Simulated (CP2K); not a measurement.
Two runs for the O K edge of phenolate. Run A: CP2K XAS_TDP, all-electron GAPW, PBEh(45%), aug-cc-pVDZ, TDA, no relativity. Run B differs in one setting.

First lines with a strength over 0.0015. A:

```
            atom  energy (eV)  states  strength, one atom
O1 (bonded to C)       527.61       1              0.0253
                       530.59       1              0.0028
                       530.60       1              0.0031
                       530.99       1              0.0019
                       533.06       1              0.0075
```

B:

```
            atom  energy (eV)  states  strength, one atom
O1 (bonded to C)       531.64       1              0.0251
                       534.62       1              0.0027
                       534.63       1              0.0031
                       535.01       1              0.0019
                       537.09       1              0.0075
```

Q: Which was it: the basis, GW2X switched on, scalar relativity switched on, the functional?

GW2X switched on. GW2X shifts an atom's lines together and keeps their spacings. Against PBEh(45%) in aug-cc-pVDZ, the leading line moves by +4.03 eV, to 531.64 eV.

Run times and hardware (CP2K, core-level spectrum, PBEh(45%), all-electron, C6H5O, 12 atoms, charge -1, basis aug-cc-pVDZ): 2 runs, 27 to 82 s each, on 2 threads of Arm Neoverse V1, shared host.

[Banner, clock and machine lines of the logs are left out without a mark of their own.]

[Logs are printed without paths, hosts, clocks, repeated set-up lines and the standing remarks that a program may print on its own settings, such as how far it seeks lower states.]

[Hosts, paths, dates, database ids (printed as entryN), source tags and the programs' standing remarks are cut or masked in the printed files.]
